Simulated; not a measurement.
## Os(0001) + 4 layers Pd(111) / 5.0 Å vacuum / Os(0001): current against voltage

Aim: the current through Os(0001) + 4 layers Pd(111) / 5.0 Å vacuum / Os(0001) against voltage, with the density solved under bias.

Main program and level: unnamed code; plane-wave DFT, PBE, PAW files; density and current solved under bias between two reservoirs (Landauer), atoms on ideal sites; PAW set soft_1.

**1. The starting structure**

The cell holds 28 atoms: 24 Os and 4 Pd. Its edges and angles: a = 2.734 Å, b = 2.734 Å, c = 75.551 Å, α = 90.0°, β = 90.0°, γ = 120.0°. It derives from Os and Pd. Regions: left lead, 16 atoms (12 Os and 4 Pd); right lead, 12 atoms (12 Os). Vacuum lies along c.

**2. The bias sweep**

The density is solved on a 8×8 mesh with one point along the slab's normal, since vacuum closes the cell; the transmission takes a finer 18×18 mesh, because tunnelling weighs small parts of the zone. The current is taken at 300 K, and the energy step of 0.036 eV resolves that Fermi function; the density is filled with the wider smearing of 0.1 eV, which the coarser mesh needs. The outer part of each lead acts as a reservoir. Both signs of the bias are run because the two electrodes differ.

input.yaml

```yaml
crystal:
  lattice:
    - [2.7341, 0.0, 0.0]
    - [-1.36705, 2.3678000565, 0.0]
    - [0.0, 0.0, 75.5514466584]
  atoms:
    - { symbol: Os, position: [0.3333333333, 0.6666666667, 0.0926520975] }
    - { symbol: Os, position: [0.6666666667, 0.3333333333, 0.1212399021] }
    - { symbol: Os, position: [0.3333333333, 0.6666666667, 0.1498277068] }
    - { symbol: Os, position: [0.6666666667, 0.3333333333, 0.1784155115] }
    - { symbol: Os, position: [0.3333333333, 0.6666666667, 0.2070033162] }
    - { symbol: Os, position: [0.6666666667, 0.3333333333, 0.2355911208] }
    - { symbol: Os, position: [0.3333333333, 0.6666666667, 0.2641789255] }
    - { symbol: Os, position: [0.6666666667, 0.3333333333, 0.2927667302] }
    - { symbol: Os, position: [0.3333333333, 0.6666666667, 0.3213545349] }
    - { symbol: Os, position: [0.6666666667, 0.3333333333, 0.3499423395] }
    - { symbol: Os, position: [0.3333333333, 0.6666666667, 0.3785301442] }
    - { symbol: Os, position: [0.6666666667, 0.3333333333, 0.4071179489] }
    - { symbol: Pd, position: [0.0, 0.0, 0.4364532984] }
    - { symbol: Pd, position: [0.3333333333, 0.6666666667, 0.4665361928] }
    - { symbol: Pd, position: [0.6666666667, 0.3333333333, 0.4966190871] }
    - { symbol: Pd, position: [0.0, 0.0, 0.5267019815] }
    - { symbol: Os, position: [0.6666666667, 0.3333333333, 0.5928820511] }
    - { symbol: Os, position: [0.3333333333, 0.6666666667, 0.6214698558] }
    - { symbol: Os, position: [0.6666666667, 0.3333333333, 0.6500576605] }
    - { symbol: Os, position: [0.3333333333, 0.6666666667, 0.6786454651] }
    - { symbol: Os, position: [0.6666666667, 0.3333333333, 0.7072332698] }
    - { symbol: Os, position: [0.3333333333, 0.6666666667, 0.7358210745] }
    - { symbol: Os, position: [0.6666666667, 0.3333333333, 0.7644088792] }
    - { symbol: Os, position: [0.3333333333, 0.6666666667, 0.7929966838] }
    - { symbol: Os, position: [0.6666666667, 0.3333333333, 0.8215844885] }
    - { symbol: Os, position: [0.3333333333, 0.6666666667, 0.8501722932] }
    - { symbol: Os, position: [0.6666666667, 0.3333333333, 0.8787600979] }
    - { symbol: Os, position: [0.3333333333, 0.6666666667, 0.9073479025] }
kpoints:
  mp_grid: { grid: [8, 8, 1] }
hamiltonian:
  xc: pbe
  pseudopotentials: { kind: paw, paw: { folder: soft_1 } }
scf:
  occupations: { method: fermi_dirac, width: 0.1 }
  max_iter: 80
output:
  current_voltage:
    leads: [[5, 7], [21, 23]]
    bias: [0.5, -0.5, 1.0, -1.0]
    kmesh: [18, 18]
    de: 0.036
    electrode_ends: [15, 16]
  write_potential: true
  write_density: true
  volumetric_format: npy
  elf: true
```

Started as:

```console
$ dft run input.yaml --threads 4 --pin off --max-ram 15360MiB --backend cpu --events-out ev --progress --plain --runs-dir out
```

Numbers of over 12 decimals in the logs are rounded to 6 here.

What it wrote:

```text
Engine: dft, aarch64-unknown-linux-gnu
Pseudopotentials: kind: paw
Pseudopotential: Os, paw, valence charge 16, recommended cutoff 420 eV (normal), soft_1/Os.paw
Pseudopotential: Pd, paw, valence charge 18, recommended cutoff 420 eV (normal), soft_1/Pd.paw
Functional definition: PBE
  parameter kappa = 0.804
  parameter beta = 0.066725
  exchange = pbe_x(kappa = kappa, mu = beta*pi^2/3)
  correlation = pbe_c(beta = beta)
Crystal: 28 atoms, lattice volume = 489.105 Å³
Basis set: ecut = 420 eV, 9595 PW (Γ)
Bands: 274, of which v1, the nominal top of the filled ones, is band 228 counted from 1 (227 counted from 0)
Symmetry: 6 space group operations
Space group: P3m1 (ITA 156), of the structure as read, at distance tolerance 7.9e-5 Å
k-points: 10 of 64 (time reversal used)
Non-local potential: Os, projectors of the file, l = 0: 3, l = 1: 2, l = 2: 2, l = 3: 1
Non-local potential: Pd, projectors of the file, l = 0: 2, l = 1: 2, l = 2: 2, l = 3: 1
PAW form: soft (Blöchl's): semilocal exchange-correlation on the pseudo side does not see the compensation charge
PAW one-centre angular grid: Os, 590 points (default); XC on 64 Gauss nodes
PAW one-centre angular grid: Pd, 590 points (default); XC on 64 Gauss nodes
Initial wavefunctions: pseudopotential atomic-orbital guess
Functional: x = pbe(κ = 0.804, μ = 0.219515), c = pbe(β = 0.066725)
SCF iter   1: F=—  HF=-301202.129273 eV  |F-HF|=—  |Δ(HF+E_count)|=         —  Δρ=2.74e-1  dr2=3.77e4  ethr=3.10e-3  ⟨swp⟩=7.0  Hψ=10460  notcnv=0  defer=17
preconditioner: auto → LDOS  [metal: Δε(μ)=0.022 eV  Ē_g=6.371 eV  σ=0.100 eV  W_gap=0.05  n_scr=130 (ndim 8)  ℏωp=25.6 eV  f_vac=0.169  D(μ)=37.19/eV (n_scr^D=466)  β→1.0]
SCF iter   2: F=—  HF=-301171.031306 eV  |F-HF|=—  |Δ(HF+E_count)|=    3.11e1  Δρ=1.40e-1  dr2=1.65e2  ethr=3.10e-3  ⟨swp⟩=3.8  Hψ=7372  notcnv=0  defer=49
SCF iter   3: F=—  HF=-301153.899436 eV  |F-HF|=—  |Δ(HF+E_count)|=    1.71e1  Δρ=9.88e-2  dr2=2.48e3  ethr=3.10e-3  ⟨swp⟩=4.0  Hψ=7176  notcnv=0  defer=58  recentre
SCF iter   4: F=—  HF=-301150.128103 eV  |F-HF|=—  |Δ(HF+E_count)|=    3.77e0  Δρ=3.22e-2  dr2=4.90e1  ethr=3.10e-3  ⟨swp⟩=2.7  Hψ=5878  notcnv=0  defer=50
SCF iter   5: F=—  HF=-301149.824023 eV  |F-HF|=—  |Δ(HF+E_count)|=   3.04e-1  Δρ=7.52e-3  dr2=1.92e0  ethr=3.10e-3  ⟨swp⟩=2.0  Hψ=4099  notcnv=0  defer=52
SCF iter   6: F=—  HF=-301149.815060 eV  |F-HF|=—  |Δ(HF+E_count)|=   8.96e-3  Δρ=3.12e-3  dr2=2.47e-1  ethr=4.22e-4  ⟨swp⟩=2.5  Hψ=4302  notcnv=0  defer=55
SCF iter   7: F=—  HF=-301149.809989 eV  |F-HF|=—  |Δ(HF+E_count)|=   5.07e-3  Δρ=7.11e-4  dr2=2.53e-2  ethr=5.41e-5  ⟨swp⟩=2.2  Hψ=3751  notcnv=0  defer=55
SCF iter   8: F=—  HF=-301149.809548 eV  |F-HF|=—  |Δ(HF+E_count)|=   4.40e-4  Δρ=2.72e-4  dr2=8.63e-3  ethr=5.55e-6  ⟨swp⟩=2.2  Hψ=3769  notcnv=0  defer=55
SCF iter   9: F=—  HF=-301149.809547 eV  |F-HF|=—  |Δ(HF+E_count)|=   1.42e-6  Δρ=1.16e-4  dr2=4.09e-4  ethr=1.89e-6  ⟨swp⟩=1.8  Hψ=3295  notcnv=0  defer=55
SCF iter  10: F=—  HF=-301149.809546 eV  |F-HF|=—  |Δ(HF+E_count)|=   6.83e-7  Δρ=4.12e-5  dr2=1.19e-4  ethr=8.97e-8  ⟨swp⟩=2.2  Hψ=4191  notcnv=0  defer=55
SCF iter  11: F=—  HF=-301149.809535 eV  |F-HF|=—  |Δ(HF+E_count)|=   1.15e-5  Δρ=1.61e-5  dr2=4.67e-5  ethr=2.61e-8  ⟨swp⟩=1.9  Hψ=3513  notcnv=0  defer=55
SCF iter  12: F=—  HF=-301149.810668 eV  |F-HF|=—  |Δ(HF+E_count)|=   1.13e-3  Δρ=6.43e-6  dr2=9.15e-7  ethr=1.02e-8  ⟨swp⟩=1.7  Hψ=3447  notcnv=0  defer=58
SCF iter  13: F=—  HF=-301149.810668 eV  |F-HF|=—  |Δ(HF+E_count)|=   3.28e-8  Δρ=3.11e-6  dr2=1.15e-7  ethr=2.19e-11  ⟨swp⟩=12.3  Hψ=9252  notcnv=0
SCF iter  14: F=-301149.810667 eV  HF=-301149.810668 eV  |F-HF|=6.11e-8  |Δ(HF+E_count)|=   2.23e-8  Δρ=1.04e-6  dr2=6.79e-8  ethr=2.19e-11  ⟨swp⟩=2.4  Hψ=4895  notcnv=0
SCF 1 converged in 14 iterations: F = -301149.810667 eV  dr2 = 6.79e-8
[...]
bias +0 V, iteration  1: dr2 2.62e-1 eV, mean Fermi level 19.1958 eV
bias +0 V, iteration  2: dr2 1.16e-2 eV, mean Fermi level 19.1974 eV
bias +0 V, iteration  3: dr2 1.75e-3 eV, mean Fermi level 19.1983 eV
bias +0 V, iteration  4: dr2 1.82e-4 eV, mean Fermi level 19.1987 eV
bias +0 V, iteration  5: dr2 1.08e-5 eV, mean Fermi level 19.1989 eV
bias +0 V, iteration  6: dr2 4.94e-7 eV, mean Fermi level 19.1990 eV
bias +0 V, iteration  7: dr2 7.24e-8 eV, mean Fermi level 19.1990 eV
bias +0.5 V, iteration  1: dr2 6.20e2 eV, mean Fermi level 19.1506 eV
bias +0.5 V, iteration  2: dr2 9.37e1 eV, mean Fermi level 19.1550 eV
bias +0.5 V, iteration  3: dr2 3.70e0 eV, mean Fermi level 19.1682 eV
bias +0.5 V, iteration  4: dr2 4.83e-2 eV, mean Fermi level 19.1698 eV
bias +0.5 V, iteration  5: dr2 6.18e-3 eV, mean Fermi level 19.1698 eV
bias +0.5 V, iteration  6: dr2 4.58e-4 eV, mean Fermi level 19.1698 eV
bias +0.5 V, iteration  7: dr2 9.11e-5 eV, mean Fermi level 19.1698 eV
[...]
bias -1 V, iteration  6: dr2 3.59e-5 eV, mean Fermi level 19.2569 eV
bias -1 V, iteration  7: dr2 4.90e-6 eV, mean Fermi level 19.2569 eV
bias -1 V, iteration  8: dr2 8.61e-7 eV, mean Fermi level 19.2569 eV
bias -1 V, iteration  9: dr2 2.72e-7 eV, mean Fermi level 19.2569 eV
bias -1 V, iteration 10: dr2 1.28e-8 eV, mean Fermi level 19.2569 eV
transmission: 222 of 2220 steps passed
transmission: 444 of 2220 steps passed
[...]
transmission: 2220 of 2220 steps passed
WARN: The output density's exchange-correlation potential varies sharply where the density is thin. Do not read a vacuum level from v_tot or v_xc, or from such a field of the output density. On a cell that repeats whose density bears no net charge and no dipole along the vacuum's axis use v_es (v_loc + v_h of the components); under efield.dipole_correction with no amplitude use v_es + v_field, which holds any externa [...]
SCF converged after 14 iterations
Free energy (F): -301149.810667 eV
Harris-Foulkes:  -301149.810668 eV  (|F-HF|=6.11e-8)
Internal energy: -301149.078817 eV  (E = F + TS)
E sigma→0 (E₀):  -301149.444742 eV
Entropy (-TS):   -0.731850 eV (-26.138 meV/atom)
Fermi energy:    19.190610 eV
--- Per-component energies (eV) ---
  E_band       = -4729.051785
  E_kinetic    = 13598.698392
  E_local      = -822218.998088  (includes V_loc(G=0)·N_el)
  E_nonlocal   = 6191.539794
  E_hartree    = 406003.427473
  E_xc         = -6165.098107
  E_vxc        = -6607.870161  (∫ρ·V_xc dr)
  E_paw        = -232375.169211  (= ΣΔE_a)
  E_vpaw       = -7699.353704  (= ΣTr[D̂ρ^β])
  E_aug_tail   = 0.011476  (compensation charges beyond the density's cutoff)
  E_ewald      = 333816.509456
  E_smearing   = -0.731850  (= −TS)
  E_closure    = -0.000000  (closes the sum)
  Σ components = -301149.810667   (vs F -301149.810667, Δ=0.00e0)
--- Band table (eV; the first three rows and the last of 10) ---
  k-point 0: bands = [... 224 lower, 17.9256, 18.0140, 18.0140, 18.1176, 18.1176, 18.1293, 18.1293, 18.4512, ... 42 higher]
  k-point 1: bands = [... 224 lower, 17.6756, 17.7125, 17.7855, 17.8253, 17.8310, 17.9277, 17.9513, 17.9936, ... 42 higher]
  k-point 2: bands = [... 224 lower, 18.3904, 18.4019, 18.4320, 18.4738, 18.4965, 18.5469, 18.6760, 18.7534, ... 42 higher]
  k-point 9: bands = [... 224 lower, 20.1592, 20.1686, 20.1804, 20.4340, 20.5510, 20.5517, 20.6002, 20.6009, ... 42 higher]
--- Current–voltage curve ---
  leads      : [5, 7] from 7.00 to 30.76 and [21, 23] from 44.79 to 68.55 Å, reservoirs outside 22.12 and 53.43
  electrodes : end at 39.79 and 44.79 Å
  density    : 304 bands, filled at a thermal energy of 1.000e-1 eV; current at 300 K
  bias (V)   current (A)   every other point   every other energy   edges, levels   drop (V)   electrons moved   misfit (meV)   iterations
        +0      0.0000e0            0.0000e0             0.0000e0        0.0000e0     +0.000            0.00e0           58.4   7
      +0.5     1.6334e-6           1.2413e-6            1.6332e-6      2.5723e-10     +0.477           6.52e-3           53.1   12
      -0.5    -1.7550e-6          -1.6891e-6           -1.7495e-6      4.4616e-10     -0.482          -7.31e-3           58.6   7
        +1     3.1283e-6           3.0396e-6            3.1065e-6       7.5194e-9     +0.958           1.30e-2           43.8   11
        -1    -4.1968e-6          -4.5909e-6           -4.2040e-6       3.3841e-9     -0.943          -1.28e-2           67.8   10
  At 0 V the conductance is 3.1943e-6 S, 4.9341e13 S/m².
```

The job ended after 23 min (4 threads of Arm Neoverse V1, shared host; peak memory 3.9 GiB; 77 min of CPU time).

Numbers from this step:

```
free energy                               : -301149.8107 eV
energy at zero smearing                   : -301149.4447 eV
Fermi energy                              : 19.19 eV
conductance at 0 V                        : 4.93e13 S/m²
conductance at 0 V per cell               : 0.04123 G₀
current at 0.5 V                          : 1.63e-6 A
voltage drop at 0.5 V                     : 0.4774 V
current at -0.5 V                         : -1.76e-6 A
voltage drop at -0.5 V                    : -0.4824 V
current at 1 V                            : 3.13e-6 A
voltage drop at 1 V                       : 0.9581 V
current at -1 V                           : -4.20e-6 A
voltage drop at -1 V                      : -0.9427 V
cell area                                 : 6.474 Å²
I/V at the lowest positive bias, per cell : 0.04216 G₀
```

Cell area 6.474 Å². Table of current through one cell, I by bias:

| bias (V) | current through one cell, I (μA) |
| --- | --- |
| -1.000 | -4.20 |
| -0.500 | -1.76 |
| 0.000 | 0 |
| 0.500 | 1.63 |
| 1.000 | 3.13 |

Curves for up to five of the biases; the window between the two Fermi levels is ±V/2. Table of transmission per spin, zone mean by energy, zero at the mean Fermi level; read off at these points:

| energy (eV) | 0 V | 0.5 V | -0.5 V | 1 V | -1 V |
| --- | --- | --- | --- | --- | --- |
| -0.792 | - | - | - | 0.0424 | 0.0659 |
| -0.720 | - | - | - | 0.0563 | 0.0657 |
| -0.648 | - | - | - | 0.0476 | 0.0286 |
| -0.540 | - | 0.0586 | 0.0712 | 0.0327 | 0.0485 |
| -0.468 | - | 0.0481 | 0.0958 | 0.0408 | 0.0661 |
| -0.396 | - | 0.0600 | 0.0819 | 0.0452 | 0.0499 |
| -0.324 | - | 0.0604 | 0.0349 | 0.0332 | 0.0674 |
| -0.252 | 0.0500 | 0.0578 | 0.0511 | 0.0371 | 0.0808 |
| -0.180 | 0.0609 | 0.0522 | 0.0448 | 0.0332 | 0.0606 |
| -0.144 | 0.0406 | 0.0427 | 0.0401 | 0.0358 | 0.0617 |
| -0.072 | 0.0298 | 0.0354 | 0.0372 | 0.0465 | 0.0639 |
| 0.000 | 0.0469 | 0.0561 | 0.0585 | 0.0435 | 0.0598 |
| 0.072 | 0.0350 | 0.0457 | 0.0558 | 0.0320 | 0.0613 |
| 0.144 | 0.0290 | 0.0308 | 0.0387 | 0.0545 | 0.0453 |
| 0.252 | 0.0360 | 0.0331 | 0.0358 | 0.0429 | 0.0440 |
| 0.324 | - | 0.0269 | 0.0335 | 0.0408 | 0.0399 |
| 0.396 | - | 0.0304 | 0.0342 | 0.0209 | 0.0403 |
| 0.468 | - | 0.0488 | 0.0351 | 0.0240 | 0.0380 |
| 0.540 | - | 0.0345 | 0.0354 | 0.0212 | 0.0280 |
| 0.648 | - | - | - | 0.0272 | 0.0239 |
| 0.720 | - | - | - | 0.0517 | 0.0338 |
| 0.792 | - | - | - | 0.0324 | 0.0372 |

Table of open channels of the leads at 0 V, zone mean by energy, zero at the Fermi level:

| energy (eV) | channels left | channels right |
| --- | --- | --- |
| -0.288 | 1.23 | 1.23 |
| -0.252 | 1.23 | 1.23 |
| -0.216 | 1.23 | 1.23 |
| -0.180 | 1.23 | 1.23 |
| -0.144 | 1.23 | 1.23 |
| -0.108 | 1.21 | 1.21 |
| -0.072 | 1.21 | 1.28 |
| -0.036 | 1.28 | 1.28 |
| 0.000 | 1.19 | 1.19 |
| 0.036 | 1.23 | 1.23 |
| 0.072 | 1.23 | 1.23 |
| 0.108 | 1.26 | 1.26 |
| 0.144 | 1.21 | 1.21 |
| 0.180 | 1.21 | 1.21 |
| 0.216 | 1.21 | 1.21 |
| 0.252 | 1.21 | 1.21 |
| 0.288 | 1.21 | 1.21 |

Table of Hartree potential energy less that at 0 V, planar mean by z:

| z (Å) | 0.5 V (eV) | -0.5 V (eV) | 1 V (eV) | -1 V (eV) |
| --- | --- | --- | --- | --- |
| 0 | -0.0311 | 0.0252 | -0.0609 | 0.0551 |
| 5 | 0.202 | -0.206 | 0.406 | -0.408 |
| 10 | 0.221 | -0.223 | 0.443 | -0.443 |
| 15 | 0.217 | -0.219 | 0.435 | -0.431 |
| 20 | 0.213 | -0.214 | 0.427 | -0.420 |
| 25 | 0.209 | -0.214 | 0.422 | -0.418 |
| 30 | 0.209 | -0.215 | 0.418 | -0.419 |
| 35 | 0.214 | -0.218 | 0.427 | -0.428 |
| 40 | 0.214 | -0.215 | 0.424 | -0.415 |
| 45 | -0.266 | 0.268 | -0.527 | 0.506 |
| 50 | -0.262 | 0.267 | -0.524 | 0.508 |
| 55 | -0.268 | 0.269 | -0.536 | 0.531 |
| 60 | -0.276 | 0.274 | -0.551 | 0.549 |
| 65 | -0.280 | 0.277 | -0.558 | 0.558 |
| 70 | -0.275 | 0.274 | -0.551 | 0.552 |
| 75 | -0.0577 | 0.0520 | -0.114 | 0.108 |

Valence density in the ca plane at fractional y = 0.333, with atoms of Os and Pd within 0.2 Å of it. It is the smooth field of the valence electrons, not physical close to the nuclei.

Ten steps, logarithmic in the rise over the least value, from '0' (0 e/Å³) to '9' (15 e/Å³), each cell a mean:
```
12232224676422233210000000246764323332346664
11222136898521222100000001257875322222368875
11111136999631111100000001268886322222368885
11222125898521222100000000257875322222367875
12333223565322233210000000135653233332245653
23454212333212454310000000123332234543223332
23554211222112455310000000122322235543222322
23443212333212444310000000123432234443233432
```
Columns run along c (16.0 Å, from fractional 0.45 to 0.67 of the cell), rows up along a (2.7 Å). Atoms in or near the plane, at fractional coordinates: Pd at (0.50, 0.67), Os at (0.59, 0.67), Os at (0.65, 0.67).

ELF in the ca plane at fractional y = 0.333, with atoms of Os and Pd within 0.2 Å of it. It is the smooth field of the valence electrons, not physical close to the nuclei.

Values, 5 rows by 16 columns, each cell a mean:
```
0.19 0.21 0.28 0.40 0.25 0.22 0.19 0.06 0.05 0.21 0.53 0.41 0.30 0.33 0.44 0.47
0.18 0.21 0.30 0.28 0.28 0.21 0.18 0.06 0.04 0.22 0.54 0.43 0.32 0.32 0.48 0.50
0.20 0.22 0.27 0.40 0.25 0.22 0.19 0.06 0.05 0.21 0.52 0.41 0.31 0.33 0.44 0.46
0.26 0.33 0.19 0.24 0.19 0.34 0.24 0.06 0.07 0.29 0.35 0.31 0.34 0.32 0.33 0.33
0.26 0.33 0.19 0.24 0.19 0.34 0.24 0.06 0.07 0.29 0.35 0.31 0.33 0.31 0.33 0.33
```
Columns run along c (16.0 Å, from fractional 0.45 to 0.67 of the cell), rows up along a (2.7 Å). Atoms in or near the plane, at fractional coordinates: Pd at (0.50, 0.67), Os at (0.59, 0.67), Os at (0.65, 0.67).

Electrostatic potential energy in the ca plane at fractional y = 0.333, with atoms of Os and Pd within 0.2 Å of it. With pseudopotentials it is smooth inside the atoms' cores, unlike the true potential.

Ten even steps from '0' (-54 eV) to '9' (21 eV), each cell a mean:
```
88899742369988899732479998999999999964468999
99998500048999998400048999999999999841137999
99998400038999998300038999999999999730037999
99998510148999998410158999999999999842148999
87899854579987899754589998999998899975579998
65689988899865689988899976799986789998899997
65589999999864689999999976789976689999999986
76789987899876789987899987799987799998899997
```
Columns run along c (16.0 Å, from fractional 0.32 to 0.53 of the cell; values clipped at the 3rd and 97th percentile), rows up along a (2.7 Å). Atoms in or near the plane, at fractional coordinates: Os at (0.35, 0.67), Os at (0.41, 0.67), Pd at (0.50, 0.67).

The biased cycles converged, and the potential of a lead differs from one period to the next by at most 68 meV, more than the few hundredths of an eV wanted.

By hand: at 1 V the transmission averages 0.0403 per spin between −V/2 and V/2, so I ≈ G0 T V = 7.748×10⁻⁵ S × 0.0403 × 1 V = 3.1e-6 A, against 3.1e-6 A from the program's sum.

**3. Slope of the curve**

This step: plane-wave DFT, PBE, PAW files; density and current solved under bias between two reservoirs (Landauer), differences of the sweep; PAW set soft_1.

dI/dV by differences against bias:

| bias (V) | dI/dV by differences (G0 a cell) |
| --- | --- |
| -0.750 | 0.0630 |
| -0.250 | 0.0453 |
| 0.250 | 0.0422 |
| 0.750 | 0.0386 |

Rectification, by row:

| \|V\| (V) | I(+V) / \|I(-V)\| |
| --- | --- |
| 0.5 | 0.9307 |
| 1 | 0.7454 |

**4. Summary of results**

| Quantity | Value |
| --- | --- |
| conductance at 0 V | 4.9e13 S/m² |
| current density at -1 V | -6.48e13 A/m² |
| current density at -0.5 V | -2.71e13 A/m² |
| current density at 0.5 V | 2.52e13 A/m² |
| current density at 1 V | 4.83e13 A/m² |
| voltage drop at 1 V | 0.958 V |

In words: The junction passes 4.8e13 A/m² at 1 V and has a conductance of 4.9e13 S/m² at 0 V. With 0.041 G0 per surface cell the junction is in the tunnelling regime. 95.8 % of the bias falls between the cuts in the two leads at 1 V, the rest at the reservoirs. From 0.5 to 1 V in size, I/V changes by a factor of 0.96 on the positive branch (near linear) and 1.2 on the negative one (superlinear). At ±1 V the current is 1.3 times larger when the upper lead has the higher Fermi level, and the half mesh gives the same sense (1.5). The leads' potential fails to repeat by up to 68 meV, more than the few hundredths of an eV wanted. On every other k-point the current differs by up to 24 % (at 0.5 V), so the mesh isn't converged. Spin-orbit coupling is left out, which matters for Os. Pd(111) is compressed by 0.60 % in plane to fit Os(0001), at its own atomic volume.

[Logs are printed without paths, hosts, clocks, repeated set-up lines and the standing remarks that a program may print on its own settings, such as how far it seeks lower states.]

[Hosts, paths, dates, database ids (printed as entryN), source tags and the programs' standing remarks are cut or masked in the printed files.]
